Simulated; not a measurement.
# Cs on Ta(110), shortbridge start, 2x2 cell: work function, bands and core levels, part 2 of 5

What would XPS and UPS show for Cs on Ta(110), shortbridge start, 2x2 cell?

DFT, PBE, plane-wave PAW, default files, scalar-relativistic.

So far, work function, upper face (eV): step 2 (the clean face) 4.79.

## Step 3: Relaxation

System of this step: CsTa16. The cell holds 17 atoms: 1 Cs and 16 Ta. Its edges and angles: a = 6.620 Å, b = 5.733 Å, c = 24.972 Å, α = 90.0°, β = 90.0°, γ = 54.7°. It derives from Ta. How the cell was made: adsorbate; added: Cs; site: shortbridge; coverage 0.25 monolayer; cell: 2x2; on one face. Regions: ad, 1 atom (1 Cs); L1, 4 atoms (4 Ta); L2, 4 atoms (4 Ta); L3, 4 atoms (4 Ta); rest, 4 atoms (4 Ta). Vacuum lies along c.

The cut or typed positions aren't at rest, and spectra shift with geometry, so the relaxation comes first. 8 atoms are held to stand for the bulk. A dipole correction cancels the field between unlike faces.

File input.yaml:

```yaml
crystal:
  lattice:
    - [6.62, 0.0, 0.0]
    - [3.31, 4.6810468915, 0.0]
    - [0.0, 0.0, 24.9715703372]
  atoms:
    - { symbol: Cs, position: [0.0022127, 0.25, 0.699658456] }
    - { symbol: Ta, position: [0.0, 0.0, 0.581524115] }
    - { symbol: Ta, position: [0.5, 0.0, 0.581524115] }
    - { symbol: Ta, position: [0.0, 0.5, 0.581524115] }
    - { symbol: Ta, position: [0.5, 0.5, 0.581524115] }
    - { symbol: Ta, position: [0.75, 0.5, 0.487796591] }
    - { symbol: Ta, position: [0.25, 0.5, 0.487796591] }
    - { symbol: Ta, position: [0.75, 0.0, 0.487796591] }
    - { symbol: Ta, position: [0.25, 0.0, 0.487796591] }
    - { symbol: Ta, position: [0.0, 0.0, 0.394069068] }
    - { symbol: Ta, position: [0.5, 0.0, 0.394069068] }
    - { symbol: Ta, position: [0.0, 0.5, 0.394069068] }
    - { symbol: Ta, position: [0.5, 0.5, 0.394069068] }
    - { symbol: Ta, position: [0.75, 0.5, 0.300341544] }
    - { symbol: Ta, position: [0.25, 0.5, 0.300341544] }
    - { symbol: Ta, position: [0.75, 0.0, 0.300341544] }
    - { symbol: Ta, position: [0.25, 0.0, 0.300341544] }
kpoints:
  mp_grid: { grid: [6, 6, 1] }
scf:
  occupations: { method: fermi_dirac, width: 0.05 }
  n_extra_bands: 14
hamiltonian:
  xc: pbe
  pseudopotentials: { kind: paw }
output:
  forces: true
  write_potential: true
  volumetric_format: []
efield:
  axis: 3
  dipole_correction: true
relax:
  f_tol: 0.03
  max_steps: 45
  constraints: [{ sites: [9, 10, 11, 12, 13, 14, 15, 16] }]
```

Started as:

```
> dft run input.yaml --threads 8 --pin off --max-ram 20480MiB --backend cpu --events-out ev --progress --plain --runs-dir out
```

Numbers of over 12 decimals in the logs are rounded to 6 here.

The log of the run:

```text
[...]
Crystal: 17 atoms, lattice volume = 773.832 Å³
Basis set: ecut = 420 eV, 15171 PW (Γ), exchange–correlation on 90×80×360 points (8 copies of the dense FFT grid, shifted against one another)
Bands: 123, of which v1, the nominal top of the filled ones, is band 109 counted from 1 (108 counted from 0)
Symmetry: 1 space group operations
[...]
k-points: 20 of 36 (time reversal used)
[...]
SCF iter   1: F=—  HF=-164578.444443 eV  |F-HF|=—  |Δ(HF+E_count)|=         —  Δρ=4.57e-3  dr2=1.94e0  ethr=1.77e-3  p=0.544 e·Å  D=1.27e-1 V/Å  ΔV_dip=-3.18 eV  dr2_dipole=3.18e-1  V_vac-E_F(+/−)=1.80/4.98 eV  ⟨swp⟩=13.4  Hψ=13124  notcnv=0  defer=1
[...]
SCF iter   6: F=-164578.376475 eV  HF=-164578.376477 eV  |F-HF|=2.39e-6  |Δ(HF+E_count)|=   6.08e-6  Δρ=1.63e-5  dr2=5.34e-6  ethr=1.04e-8  p=0.523 e·Å  D=1.22e-1 V/Å  ΔV_dip=-3.05 eV  dr2_dipole=4.36e-7  V_vac-E_F(+/−)=1.75/4.81 eV  ⟨swp⟩=15.6  Hψ=26991  notcnv=0
WARN: efield: at this solve's end the planar-averaged density reaches 1.89e-5 e/Å³ inside the ramp window [0.9100, 0.0900] (bound 1e-5 e/Å³); the window's nearer edge stands 5.25 Å from this solve's nearest atom along the axis. Its work functions, free energy, forces, stress, dipole, levels and responses can be off, and this figure does not tell by how much. A short vacuum, a low `basis.ecutwfc` or `basis.ecutrho_ratio` and negative occupations (`scf.occupations.method`) can put density there. See the manual's quickstart, § The vacuum guard
SCF 1 converged in 6 iterations: F = -164578.376475 eV  dr2 = 5.34e-6
  Residual-converged pass: ⟨swp⟩=1.1  Hψ=2546  notcnv=0  max |occ|·‖R‖ = 7.1e-9 eV (tolerance 1.0e-8 eV)  dr2=5.34e-6  dr2_onsite=2.32e-8  max |Δocc| = 6.1e-11
[...]
relax step   1: F+E_penalty+E_count = -164578.37647473 eV  Δ(F+E_penalty+E_count) = +0.000e0 eV  max|allowed force component| = 1.404e0 eV/Å  Δτ_max = 0.0000 Å  (6 SCF iters, dr2 threshold 2.25e-5 eV, accepted)
[...]
SCF iter   6: F=-164578.610156 eV  HF=-164578.610167 eV  |F-HF|=1.02e-5  |Δ(HF+E_count)|=   1.76e-5  Δρ=3.43e-5  dr2=1.73e-5  ethr=4.61e-8  p=0.571 e·Å  D=1.34e-1 V/Å  ΔV_dip=-3.34 eV  dr2_dipole=4.28e-6  V_vac-E_F(+/−)=1.47/4.80 eV  ⟨swp⟩=14.4  Hψ=26663  notcnv=0
[...]
SCF 2 converged in 6 iterations: F = -164578.610156 eV  dr2 = 1.73e-5
[...]
relax step   2: F+E_penalty+E_count = -164578.61015643 eV  Δ(F+E_penalty+E_count) = -2.337e-1 eV  max|allowed force component| = 6.070e-1 eV/Å  Δτ_max = 0.1946 Å  (6 SCF iters, dr2 threshold 1.00e-4 eV, accepted)
[...]
SCF iter   6: F=-164578.745484 eV  HF=-164578.745487 eV  |F-HF|=3.49e-6  |Δ(HF+E_count)|=   9.99e-6  Δρ=1.63e-5  dr2=5.80e-6  ethr=1.06e-8  p=0.584 e·Å  D=1.37e-1 V/Å  ΔV_dip=-3.41 eV  dr2_dipole=5.88e-8  V_vac-E_F(+/−)=1.39/4.80 eV  ⟨swp⟩=14.3  Hψ=26342  notcnv=0
[...]
SCF 3 converged in 6 iterations: F = -164578.745484 eV  dr2 = 5.80e-6
relax step   3: F+E_penalty+E_count = -164578.74548388 eV  Δ(F+E_penalty+E_count) = -1.353e-1 eV  max|allowed force component| = 2.876e-1 eV/Å  Δτ_max = 0.1944 Å  (6 SCF iters, dr2 threshold 2.30e-5 eV, accepted)
[...]
relax step   4: F+E_penalty+E_count = -164578.76607284 eV  Δ(F+E_penalty+E_count) = -2.059e-2 eV  max|allowed force component| = 7.392e-2 eV/Å  Δτ_max = 0.1931 Å  (6 SCF iters, dr2 threshold 1.54e-5 eV, accepted)
[...]
relax step   5: F+E_penalty+E_count = -164578.76758399 eV  Δ(F+E_penalty+E_count) = -1.511e-3 eV  max|allowed force component| = 3.072e-2 eV/Å  Δτ_max = 0.0413 Å  (7 SCF iters, accepted)
SCF iter   1: F=—  HF=-164578.768845 eV  |F-HF|=—  |Δ(HF+E_count)|=         —  Δρ=3.40e-4  dr2=9.14e-3  ethr=2.46e-5  p=0.592 e·Å  D=1.38e-1 V/Å  ΔV_dip=-3.45 eV  dr2_dipole=2.30e-3  V_vac-E_F(+/−)=1.34/4.79 eV  ⟨swp⟩=2.2  Hψ=3771  notcnv=0  defer=6
[...]
SCF iter   6: F=-164578.768107 eV  HF=-164578.768107 eV  |F-HF|=2.18e-8  |Δ(HF+E_count)|=   7.83e-9  Δρ=1.32e-6  dr2=3.56e-8  ethr=4.61e-11  p=0.592 e·Å  D=1.38e-1 V/Å  ΔV_dip=-3.46 eV  dr2_dipole=3.41e-9  V_vac-E_F(+/−)=1.33/4.79 eV  ⟨swp⟩=12.4  Hψ=20124  notcnv=0
[...]
SCF 6 converged in 6 iterations: F = -164578.768107 eV  dr2 = 3.56e-8
relax step   6: F+E_penalty+E_count = -164578.76810680 eV  Δ(F+E_penalty+E_count) = -5.228e-4 eV  max|allowed force component| = 7.634e-3 eV/Å  Δτ_max = 0.0080 Å  (6 SCF iters, accepted)
NSCF: frozen V_eff on 20 k-points
[...]
SCF converged after 6 iterations
Free energy (F): -164578.768107 eV
[...]
Internal energy: -164578.566192 eV  (E = F + TS)
E sigma→0 (E₀):  -164578.667149 eV
Entropy (-TS):   -0.201915 eV (-11.877 meV/atom)
Fermi energy:    5.807628 eV
Dipole field:    D = 0.138349 V/Å  (p = 0.591646 e·Å, saw-weighted, corrected)
Work function:   Φ+ = 1.3352 eV   Φ− = 4.7918 eV
[...]
Vacuum region:   at the solve's end the planar-averaged density reaches 6.68e-5 e/Å³ inside the ramp window [0.9100, 0.0900] (bound 1e-5 e/Å³)
[...]
--- Forces (eV/Å), atoms counted from 1 ---
  atom   1  Cs     0.00000872     0.00029141     0.00025599
  atom   2  Ta     0.00591909     0.00648044    -0.00018402
  atom   3  Ta    -0.00291258    -0.00313140    -0.00134500
  atom   4  Ta    -0.00553355    -0.00763372    -0.00035237
  atom   5  Ta     0.00256270     0.00280280    -0.00143763
  atom   6  Ta    -0.00232350     0.00009502    -0.00336790
  atom   7  Ta    -0.00102711    -0.00024733     0.00190784
  atom   8  Ta     0.00113529     0.00123732     0.00224496
  atom   9  Ta     0.00218743     0.00070966    -0.00311731
  atom  10  Ta     0.00501542    -0.00439484    -0.45469389
  atom  11  Ta    -0.00560863     0.00591253    -0.44363887
  atom  12  Ta    -0.00488575     0.00416396    -0.45492363
  atom  13  Ta     0.00545936    -0.00632303    -0.44357877
  atom  14  Ta     0.00906225     0.00074385     0.45819058
  atom  15  Ta    -0.00840649     0.00152536     0.44270293
  atom  16  Ta     0.00825783    -0.00151899     0.44259758
  atom  17  Ta    -0.00891041    -0.00071419     0.45837985
  max |Σ_I F_I| component: 3.60e-4 eV/Å
--- Band table (eV; the first three rows and the last of 20) ---
  k-point 0: bands = [... 105 lower, 5.9565, 5.9854, 6.1899, 6.2279, 6.3734, 6.7939, 6.8352, 6.8830, ... 10 higher]
  k-point 1: bands = [... 105 lower, 6.0426, 6.0505, 6.0703, 6.2731, 6.3112, 6.3635, 6.5100, 6.5280, ... 10 higher]
  k-point 2: bands = [... 105 lower, 5.7282, 5.8308, 5.8451, 6.0549, 6.0631, 6.0701, 6.1541, 6.1689, ... 10 higher]
  k-point 19: bands = [... 105 lower, 5.3749, 5.4558, 5.4574, 5.4912, 5.5038, 5.7539, 5.7972, 5.9743, ... 10 higher]
--- Relaxed structure (6 steps of the walk, 6 accepted, 0 SCFs on fresh bases) ---
  F+E_penalty+E_count = -164578.76810680 eV   max|allowed force component| = 7.634e-3 eV/Å
  atoms:
    - { symbol: Cs, position: [0.00172617, 0.250074, 0.716271] }
    - { symbol: Ta, position: [0.00142058, -0.00134095, 0.577414] }
    - { symbol: Ta, position: [0.498596, -1.9663505941899095e-5, 0.579714] }
    - { symbol: Ta, position: [-0.00143092, 0.501376, 0.577387] }
    - { symbol: Ta, position: [0.501390, 0.500027, 0.579739] }
    - { symbol: Ta, position: [0.748988, 0.499899, 0.487574] }
    - { symbol: Ta, position: [0.251027, 0.500352, 0.487651] }
    - { symbol: Ta, position: [0.749021, -0.000398949, 0.487650] }
    - { symbol: Ta, position: [0.251003, 6.77814394107282e-5, 0.487574] }
    - { symbol: Ta, position: [0.0, 0.0, 0.394069] }
    - { symbol: Ta, position: [0.5, 0.0, 0.394069] }
    - { symbol: Ta, position: [0.0, 0.5, 0.394069] }
    - { symbol: Ta, position: [0.500000, 0.5, 0.394069] }
    - { symbol: Ta, position: [0.75, 0.5, 0.300342] }
    - { symbol: Ta, position: [0.25, 0.5, 0.300342] }
    - { symbol: Ta, position: [0.750000, 0.0, 0.300342] }
    - { symbol: Ta, position: [0.25, 0.0, 0.300342] }
```

The job ended after 3.2 min (8 threads of Arm Neoverse V1, shared host; peak memory 4.1 GiB; 25 min of CPU time).

The steps of the relaxation:

| step | energy less that of the first step (eV) | largest force component (eV/Å) |
| --- | --- | --- |
| 1 | 0.0000 | 1.4045 |
| 2 | -0.2337 | 0.6070 |
| 3 | -0.3690 | 0.2876 |
| 4 | -0.3896 | 0.0739 |
| 5 | -0.3911 | 0.0307 |
| 6 | -0.3916 | 0.0076 |

The atoms that moved most (Å):

| atom | dx | dy | dz | length |
| --- | --- | --- | --- | --- |
| Cs1 | -0.003 | 0.000 | 0.415 | 0.415 |
| Ta4 | -0.005 | 0.006 | -0.103 | 0.104 |
| Ta2 | 0.005 | -0.006 | -0.103 | 0.103 |
| Ta3 | -0.009 | 0.000 | -0.045 | 0.046 |
| Ta5 | 0.009 | 0.000 | -0.045 | 0.046 |
| Ta6 | -0.007 | 0.000 | -0.006 | 0.009 |
| Ta7 | 0.008 | 0.002 | -0.004 | 0.009 |
| Ta9 | 0.007 | 0.000 | -0.006 | 0.009 |

This step gave:

```
free energy               : -164578.7681 eV
energy at zero smearing   : -164578.6671 eV
smearing term TS          : 0.2019 eV
Fermi energy              : 5.808 eV
symmetry operations       : 1
work function, upper face : 1.335 eV
work function, lower face : 4.792 eV
```

The relaxation ends 23 meV an atom lower, with a largest force component of 0.0076 eV/Å on the free atoms. For the work function, upper face, step 2 gave 4.79 eV; this run, with 17 atoms, gives 1.34 eV (-72 %).

## Step 4: Layer-resolved bands, DOS and potential

The main run: bands along the zone's path, each state's share in the top and middle regions, the DOS and the planar potential. The cell holds 4 small cells, so the bands are unfolded.

File input.yaml:

```yaml
crystal:
  lattice:
    - [6.62, 0.0, 0.0]
    - [3.31, 4.6810468915, 0.0]
    - [0.0, 0.0, 24.9715703372]
  atoms:
    - { symbol: Cs, position: [0.0017261692, 0.2500735921, 0.7162712821] }
    - { symbol: Ta, position: [0.0014205793, -0.0013409538, 0.5774140317] }
    - { symbol: Ta, position: [0.4985959003, -1.96635e-05, 0.5797140957] }
    - { symbol: Ta, position: [-0.0014309151, 0.5013764254, 0.5773868395] }
    - { symbol: Ta, position: [0.5013896345, 0.5000272407, 0.5797387616] }
    - { symbol: Ta, position: [0.7489883064, 0.4998986616, 0.4875743055] }
    - { symbol: Ta, position: [0.2510272454, 0.5003517474, 0.4876507815] }
    - { symbol: Ta, position: [0.7490205827, -0.0003989492, 0.487650419] }
    - { symbol: Ta, position: [0.2510031865, 6.77814e-05, 0.4875735836] }
    - { symbol: Ta, position: [0.0, 0.0, 0.394069068] }
    - { symbol: Ta, position: [0.5, 0.0, 0.394069068] }
    - { symbol: Ta, position: [0.0, 0.5, 0.394069068] }
    - { symbol: Ta, position: [0.5, 0.5, 0.394069068] }
    - { symbol: Ta, position: [0.75, 0.5, 0.300341544] }
    - { symbol: Ta, position: [0.25, 0.5, 0.300341544] }
    - { symbol: Ta, position: [0.75, 0.0, 0.300341544] }
    - { symbol: Ta, position: [0.25, 0.0, 0.300341544] }
kpoints:
  mp_grid: { grid: [8, 8, 1] }
scf:
  occupations: { method: fermi_dirac, width: 0.05 }
  n_extra_bands: 23
hamiltonian:
  xc: pbe
  pseudopotentials: { kind: paw }
output:
  forces: true
  write_potential: true
  volumetric_format: []
  efg: { contact_densities: true }
  dos:
    projected:
      site_lists:
        adsorbate: [0]
        layer_1: [1, 2, 3, 4]
        layer_2: [5, 6, 7, 8]
        layer_3: [9, 10, 11, 12]
        other_layers: [13, 14, 15, 16]
    de: 0.05
    e_range: [-30, 12]
    method: { smearing: { sigma: 0.15, scheme: gaussian } }
  eigenstates:
    kpoints:
      - [0.0, 0.0, 0.0]
      - [-0.125, 0.0, 0.0]
      - [-0.25, 0.0, 0.0]
      - [-0.375, 0.0, 0.0]
      - [0.5, 0.0, 0.0]
      - [0.375, 0.0, 0.0]
      # [... 26 more points ...]
      - [-0.14285714, 0.14285714, 0.0]
      - [-0.07142857, 0.07142857, 0.0]
    e_range: [-8.0, 4.0]
    unfold:
      supercell_matrix: [[2, 0, 0], [0, 2, 0], [0, 0, 1]]
      layers:
        axis: 3
        edges: [0.140159, 0.359409, 0.440038, 0.576575, 0.648003, 0.876452]
efield:
  axis: 3
  dipole_correction: true
```

The log of the run:

```text
[...]
Cs, Ta: output.efg is read without spin–orbit coupling, which moves field gradients at and beside such atoms by some per cent and up to a factor of two; PAW files take it under magnetization.noncollinear and magnetization.spin_orbit
[...]
Crystal: 17 atoms, lattice volume = 773.832 Å³
Basis set: ecut = 420 eV, 15171 PW (Γ), exchange–correlation on 90×80×360 points (8 copies of the dense FFT grid, shifted against one another)
Bands: 132, of which v1, the nominal top of the filled ones, is band 109 counted from 1 (108 counted from 0)
Symmetry: 1 space group operations
[...]
k-points: 34 of 64 (time reversal used)
[...]
SCF iter   1: F=—  HF=-164578.907065 eV  |F-HF|=—  |Δ(HF+E_count)|=         —  Δρ=4.94e-3  dr2=4.04e0  ethr=1.77e-3  p=0.643 e·Å  D=1.50e-1 V/Å  ΔV_dip=-3.76 eV  dr2_dipole=2.24e0  V_vac-E_F(+/−)=1.29/5.05 eV  ⟨swp⟩=12.3  Hψ=23585  notcnv=0  defer=81
[...]
SCF iter   8: F=-164578.817558 eV  HF=-164578.817558 eV  |F-HF|=4.65e-8  |Δ(HF+E_count)|=   2.74e-9  Δρ=1.48e-6  dr2=4.39e-8  ethr=4.61e-11  p=0.594 e·Å  D=1.39e-1 V/Å  ΔV_dip=-3.47 eV  dr2_dipole=2.73e-8  V_vac-E_F(+/−)=1.33/4.80 eV  ⟨swp⟩=33.1  Hψ=47391  notcnv=0
[...]
SCF 1 converged in 8 iterations: F = -164578.817558 eV  dr2 = 4.39e-8
[...]
efield: sawtooth ramp at fractional position 0.9583 (kept from the solve that this one continues, or follows in the run), width 0.1000; the density the first Hamiltonian is built on has a dipole p = 0.594 e·Å; the dipole correction subtracts the counter field D = 1.39e-1 V/Å, which shifts the + side's vacuum level by -3.47 eV against the − side's; the planar-averaged density in the ramp window peaks in size at 4.8e-5 e/Å³
[...]
SCF converged after 8 iterations
Free energy (F): -164578.817558 eV
[...]
Internal energy: -164578.643730 eV  (E = F + TS)
E sigma→0 (E₀):  -164578.730644 eV
Entropy (-TS):   -0.173828 eV (-10.225 meV/atom)
Fermi energy:    5.841246 eV
Dipole field:    D = 0.138920 V/Å  (p = 0.594086 e·Å, saw-weighted, corrected)
Work function:   Φ+ = 1.3260 eV   Φ− = 4.7966 eV
[...]
--- Forces (eV/Å), atoms counted from 1 ---
  atom   1  Cs     0.00000800     0.00027125     0.00957103
  atom   2  Ta     0.00418550     0.00632328     0.03929593
  atom   3  Ta     0.00287102     0.00090208    -0.00156420
  atom   4  Ta    -0.00382858    -0.00745274     0.03968429
  atom   5  Ta    -0.00319394    -0.00128080    -0.00205859
  atom   6  Ta     0.00156456     0.00473104     0.00329828
  atom   7  Ta    -0.00851105     0.00385668     0.00744049
  atom   8  Ta     0.00849849    -0.00282112     0.00777056
  atom   9  Ta    -0.00157928    -0.00391459     0.00357983
  atom  10  Ta     0.00581969    -0.00246969    -0.48056072
  atom  11  Ta    -0.00579340     0.00731179    -0.46274814
  atom  12  Ta    -0.00567219     0.00221591    -0.48085827
  atom  13  Ta     0.00562812    -0.00776396    -0.46260228
  atom  14  Ta     0.01380709     0.00143543     0.45293517
  atom  15  Ta    -0.01088530     0.00242047     0.43673710
  atom  16  Ta     0.01063815    -0.00239602     0.43663925
  atom  17  Ta    -0.01355680    -0.00136920     0.45314498
  max |Σ_I F_I| component: 2.95e-4 eV/Å
--- PAW observables at the nuclei: V_zz in 10²¹ V/m², potentials from the cell's mean, atoms counted from 1 ---
  atom   1  Cs V_zz =    -1.708270   η = 0.4455   by run symmetry: allowed
            electrostatic potential = -9372.626558 V   contact ρ = 1900626.764631 e/Å³
  atom   2  Ta V_zz =   -15.049633   η = 0.9930   by run symmetry: allowed
            electrostatic potential = -14484.604414 V   contact ρ = 8154581.584280 e/Å³
  atom   3  Ta V_zz =   -16.443359   η = 0.5085   by run symmetry: allowed
            electrostatic potential = -14484.484100 V   contact ρ = 8154575.490428 e/Å³
  atom   4  Ta V_zz =   -15.039534   η = 0.9999   by run symmetry: allowed
            electrostatic potential = -14484.605895 V   contact ρ = 8154581.645441 e/Å³
  atom   5  Ta V_zz =   -16.463098   η = 0.5046   by run symmetry: allowed
            electrostatic potential = -14484.482851 V   contact ρ = 8154575.419562 e/Å³
  atom   6  Ta V_zz =    -4.962097   η = 0.9993   by run symmetry: allowed
            electrostatic potential = -14485.134446 V   contact ρ = 8154558.645366 e/Å³
  atom   7  Ta V_zz =    +5.248664   η = 0.9449   by run symmetry: allowed
            electrostatic potential = -14485.119609 V   contact ρ = 8154558.481618 e/Å³
  atom   8  Ta V_zz =    +5.252319   η = 0.9442   by run symmetry: allowed
            electrostatic potential = -14485.119497 V   contact ρ = 8154558.478026 e/Å³
  atom   9  Ta V_zz =    -4.958971   η = 0.9993   by run symmetry: allowed
            electrostatic potential = -14485.134498 V   contact ρ = 8154558.640462 e/Å³
  atom  10  Ta V_zz =    -5.871565   η = 0.6881   by run symmetry: allowed
            electrostatic potential = -14485.059620 V   contact ρ = 8154554.748505 e/Å³
  atom  11  Ta V_zz =    -5.728262   η = 0.5475   by run symmetry: allowed
            electrostatic potential = -14485.066930 V   contact ρ = 8154554.660502 e/Å³
  atom  12  Ta V_zz =    -5.870736   η = 0.6903   by run symmetry: allowed
            electrostatic potential = -14485.059509 V   contact ρ = 8154554.750295 e/Å³
  atom  13  Ta V_zz =    -5.724845   η = 0.5464   by run symmetry: allowed
            electrostatic potential = -14485.066984 V   contact ρ = 8154554.660256 e/Å³
  atom  14  Ta V_zz =   -16.371782   η = 0.5807   by run symmetry: allowed
            electrostatic potential = -14484.463586 V   contact ρ = 8154576.225588 e/Å³
  atom  15  Ta V_zz =   -16.354169   η = 0.5817   by run symmetry: allowed
            electrostatic potential = -14484.462921 V   contact ρ = 8154576.282069 e/Å³
  atom  16  Ta V_zz =   -16.354420   η = 0.5817   by run symmetry: allowed
            electrostatic potential = -14484.462920 V   contact ρ = 8154576.282710 e/Å³
  atom  17  Ta V_zz =   -16.372215   η = 0.5806   by run symmetry: allowed
            electrostatic potential = -14484.463595 V   contact ρ = 8154576.224934 e/Å³
--- Band table (eV; the first three rows and the last of 34) ---
  k-point 0: bands = [... 105 lower, 5.9914, 6.0084, 6.2199, 6.2565, 6.3999, 6.8162, 6.8629, 6.9063, ... 19 higher]
  k-point 1: bands = [... 105 lower, 6.0452, 6.0578, 6.1461, 6.3679, 6.4170, 6.5180, 6.5320, 6.6934, ... 19 higher]
  k-point 2: bands = [... 105 lower, 5.9822, 6.0010, 6.0717, 6.1089, 6.1456, 6.2072, 6.3844, 6.4191, ... 19 higher]
  k-point 33: bands = [... 105 lower, 5.4091, 5.4881, 5.4886, 5.5230, 5.5339, 5.7825, 5.8305, 6.0161, ... 19 higher]
```

The job ended after 3.5 min (8 threads; peak memory 6.3 GiB).

This step gave:

```
free energy               : -164578.8176 eV
energy at zero smearing   : -164578.7306 eV
smearing term TS          : 0.1738 eV
Fermi energy              : 5.841 eV
DOS at the Fermi level    : 21.48 states/eV/cell
work function, upper face : 1.327 eV
work function, lower face : 4.795 eV
```

A(k,E), total over k along the path and E. Zero: Fermi level.

Ten even steps from '0' (0.02 eV⁻¹) to '9' (5.13 eV⁻¹), each cell a mean:
```
112322356744311332234633311231
212333337622321233333543321222
421346677623231135666432233233
131258999442123126898423455331
343477789642234347779964532533
347986665421234997666864334544
237864455333324885446665346642
787555532333489655554456665567
542222210321253222221146666545
111000000232111100000024467411
112100000343211210000123676431
332200001456532210000223522444
332210002135633221000213100243
431121022123443122002212000034
233122221221123212222121000002
002212211100001211221110000000
001111111100000111110210000000
000211011000000011002100000000
000012211000000011221100000000
000011110000000011111000000000
000011110000000001111000000000
000001210000000000220000000000
```
Columns: k along the path (Å⁻¹) from 0 to 5.89 (not evenly spaced); rows upwards: E (eV) from -7.7 to 2.03.

[end of part 2 of 5]

[Logs are printed without paths, hosts, clocks, repeated set-up lines and the standing remarks that a program may print on its own settings, such as how far it seeks lower states.]

[Hosts, paths, dates, database ids (printed as entryN), source tags and the programs' standing remarks are cut or masked in the printed files.]

[Maps of the electrostatic potential energy from the program leave out the sawtooth potential of an applied field or a dipole correction, so their vacuum need not be flat; work functions include it.]
